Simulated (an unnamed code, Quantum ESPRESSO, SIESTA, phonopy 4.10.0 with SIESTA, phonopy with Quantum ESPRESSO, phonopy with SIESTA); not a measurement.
# Li3SCl (Pm-3m): what a setting does to phonons from forces, part 2 of 2

Wanted: convergence of finite-displacement phonons of Li3SCl (Pm-3m).

Quantum ESPRESSO 7.5; DFT PBE, plane waves, GBRV ultrasoft pseudopotentials (first level; the others are named where they enter).

So far, highest optical zone-centre mode (no LO-TO term) (cm⁻¹): step 5 (force constants by phonopy, Quantum ESPRESSO PBE (own cell)) 560; step 8 (force constants by phonopy, energy shift 0.005 Ry) 594; step 11 (force constants by phonopy, energy shift 0.01 Ry) 592; step 14 (from forces to phonons, energy shift 0.02 Ry) 574.

The structure was built from a prototype and need not be the compound's stable phase.

## (16) Displaced cells, energy shift 0.05 Ry

Contents of forces.py:

```python
import os
import numpy as np
from ase.io import read, write
from ase.units import Rydberg
from ase.calculators.siesta import Siesta
from ase.calculators.siesta.parameters import Species
from glob import glob

def calculator(label):
    return Siesta(label='siesta', directory=label, command='mpirun -n 2 siesta < PREFIX.fdf > PREFIX.out', xc='PBE', basis_set='DZP',
                  energy_shift=0.05 * Rydberg, mesh_cutoff=800 * Rydberg, spin='non-polarized', pseudo_path=os.path.abspath('pseudo'), symlink_pseudos=True,
                  species=[Species(symbol=e, basis_set='DZP', pseudopotential=e + '.psml') for e in ['Cl', 'S', 'Li']],
                  fdf_arguments={'kgrid.MonkhorstPack': ['4 0 0 0.0', '0 4 0 0.0', '0 0 4 0.0'], 'SCF.DM.Tolerance': 1e-6, 'MaxSCFIterations': 200, 'SCF.MustConverge': True,
                                 'ElectronicTemperature': '0.01 eV', 'SCF.Mixer.Weight': 0.2, 'SCF.Mixer.History': 8, 'Diag.ParallelOverK': True, 'PAO.Polarization.NonPerturbative': True,
                                 'Grid.CellSampling': ['0.5 0.5 0.0', '0.5 0.0 0.5', '0.0 0.5 0.5']})

forces = []
for name in sorted(glob('POSCAR-*')):
    atoms = read(name, format='vasp')
    atoms.calc = calculator(name.replace('POSCAR', 'disp'))
    forces.append(atoms.get_forces())
    print(name, 'energy', round(atoms.get_potential_energy(), 6), 'eV  largest force', round(float(abs(forces[-1]).max()), 5), 'eV/A', flush=True)
np.save('forces.npy', np.array(forces))
```

Contents of POSCAR:

```
Cl S  Li
 1.0000000000000000
     4.5916314000000016    0.0000000000000000    0.0000000000000000
     0.0000000000000000    4.5916314000000016    0.0000000000000000
     0.0000000000000000    0.0000000000000000    4.5916314000000016
 Cl  S   Li 
   1   1   3
Direct
  0.0000000000000000  0.0000000000000000  0.0000000000000000
  0.5000000000000000  0.5000000000000000  0.5000000000000000
  0.5000000000000000  0.5000000000000000  0.0000000000000000
  0.5000000000000000  0.0000000000000000  0.5000000000000000
  0.0000000000000000  0.5000000000000000  0.5000000000000000
```

Contents of displace.py:

```python
import phonopy
from phonopy.interface.calculator import read_crystal_structure, write_supercells_with_displacements

cell, info = read_crystal_structure('POSCAR', interface_mode='vasp')
ph = phonopy.Phonopy(cell, supercell_matrix=[1, 1, 1], primitive_matrix='P')
ph.generate_displacements(distance=0.02)
write_supercells_with_displacements('vasp', ph.supercell, ph.supercells_with_displacements)
ph.save('phonopy_disp.yaml')
print(len(ph.supercells_with_displacements), 'displaced supercells of', len(ph.supercell), 'atoms')
```

Started as:

```bash
python displace.py
python forces.py
```

The largest force components lie between 0.037 and 0.15 eV/Å.

## (17) Force constants by phonopy, energy shift 0.05 Ry

Contents of phonons.py:

```python
import numpy as np
import phonopy

ph = phonopy.load('phonopy_disp.yaml', produce_fc=False, is_nac=False)
f = np.load('forces.npy')
ph.forces = f - f.mean(axis=1, keepdims=True)
ph.produce_force_constants()
ph.symmetrize_force_constants()
ph.run_qpoints([[0, 0, 0]])
print('THz', np.round(ph.qpoints.frequencies[0], 3))
ph.set_irreps([0, 0, 0], degeneracy_tolerance=0.05)
ph.show_irreps()
```

Started as:

```bash
python phonons.py
```

The highest optical mode goes from 560 cm⁻¹ in the first run to 543 cm⁻¹ in the same cell.

## (18) The two compared: Quantum ESPRESSO PBE GBRV ultrasoft 45 (own cell) and SIESTA PBE DZP, shift 0.05 Ry

Worked out from the results:

```yaml
root_mean_square_difference: 120.1 cm⁻¹
largest_difference: 216.8 cm⁻¹
```

Optical modes, paired by symmetry label. Frequencies side by side, by row:

| q (reciprocal lattice) | mode | Quantum ESPRESSO PBE GBRV ultrasoft 45 (own cell) (cm⁻¹) | SIESTA PBE DZP, shift 0.05 Ry (cm⁻¹) |
| --- | --- | --- | --- |
| 0 0 0 | 1 | -147.4 | -248.5 |
| 0 0 0 | 2 | -147.4 | -248.5 |
| 0 0 0 | 3 | -147.4 | -248.5 |
| 0 0 0 | 4 | -121.7 | -338.6 |
| 0 0 0 | 5 | -121.7 | -338.6 |
| 0 0 0 | 6 | -121.7 | -338.6 |
| 0 0 0 | 10 | 172.7 | 186.4 |
| 0 0 0 | 11 | 172.7 | 186.4 |
| 0 0 0 | 12 | 172.7 | 186.4 |
| 0 0 0 | 13 | 559.8 | 542.9 |
| 0 0 0 | 14 | 559.8 | 542.9 |
| 0 0 0 | 15 | 559.8 | 542.9 |

The largest difference on the solved modes is 216.8 cm⁻¹, 39 % of the first level's highest frequency, on a mode that goes from 122i to 339i cm⁻¹.

## (19) The ladder

Results are set side by side.

Optical modes at the zone centre, no LO-TO term. Levels:

| level | volume (Å³/atom) | highest (cm⁻¹) | median (cm⁻¹) | lowest optical (cm⁻¹) | imaginary modes |
| --- | --- | --- | --- | --- | --- |
| Quantum ESPRESSO PBE GBRV ultrasoft 45 (own cell) | 19.36 | 559.8 | 25.5 | -147.4 | 6 |
| SIESTA PBE DZP, shift 0.005 Ry | 19.36 | 594.2 | 23.8 | -133.4 | 6 |
| SIESTA PBE DZP, shift 0.01 Ry | 19.36 | 592.1 | 13.4 | -170 | 6 |
| SIESTA PBE DZP, shift 0.02 Ry | 19.36 | 574.1 | 6.4 | -236.7 | 6 |
| SIESTA PBE DZP, shift 0.05 Ry | 19.36 | 542.9 | -31 | -338.6 | 6 |

The highest mode spans 542.9 to 594.2 cm⁻¹ over the rows.

## (20) Results

```
space group after relaxation                                                       : Pm-3m
highest and lowest optical mode, Quantum ESPRESSO PBE GBRV ultrasoft 45 (own cell) : 560 and -147 cm⁻¹
highest and lowest optical mode, SIESTA PBE DZP, shift 0.005 Ry                    : 594 and -133 cm⁻¹
highest and lowest optical mode, SIESTA PBE DZP, shift 0.01 Ry                     : 592 and -170 cm⁻¹
highest and lowest optical mode, SIESTA PBE DZP, shift 0.02 Ry                     : 574 and -237 cm⁻¹
highest and lowest optical mode, SIESTA PBE DZP, shift 0.05 Ry                     : 543 and -339 cm⁻¹
highest optical zone-centre mode (no LO-TO term) (first level)                     : 559.8 cm⁻¹
```

No other member holds the modes within 6 cm⁻¹ of shift 0.005 Ry; the nearest moves one by 47.2 cm⁻¹, so the series doesn't show convergence. Against the plane-wave reference shift 0.005 Ry misses by 3.3 % of its highest frequency (root mean square), an offset that the series doesn't resolve (program, basis, potentials). With Quantum ESPRESSO PBE the optical modes of Li3SCl at the zone centre run from 147i to 560 cm⁻¹, so the structure is a saddle point at this level. Without the LO-TO term the highest polar mode is the transverse one. Every level has imaginary modes at the zone centre, so this structure is a saddle point. All members share one cell. These are harmonic frequencies at zero temperature: anharmonic shifts and linewidths and thermal expansion are left out. The structure is a hypothetical one, built on a prototype.

[Host names and launcher messages were left out of these logs when they were recorded.]

[Logs are printed without paths, hosts, clocks, repeated set-up lines and the standing remarks that a program may print on its own settings, such as how far it seeks lower states.]

[Hosts, paths, dates, database ids (printed as entryN), source tags and the programs' standing remarks are cut or masked in the printed files.]
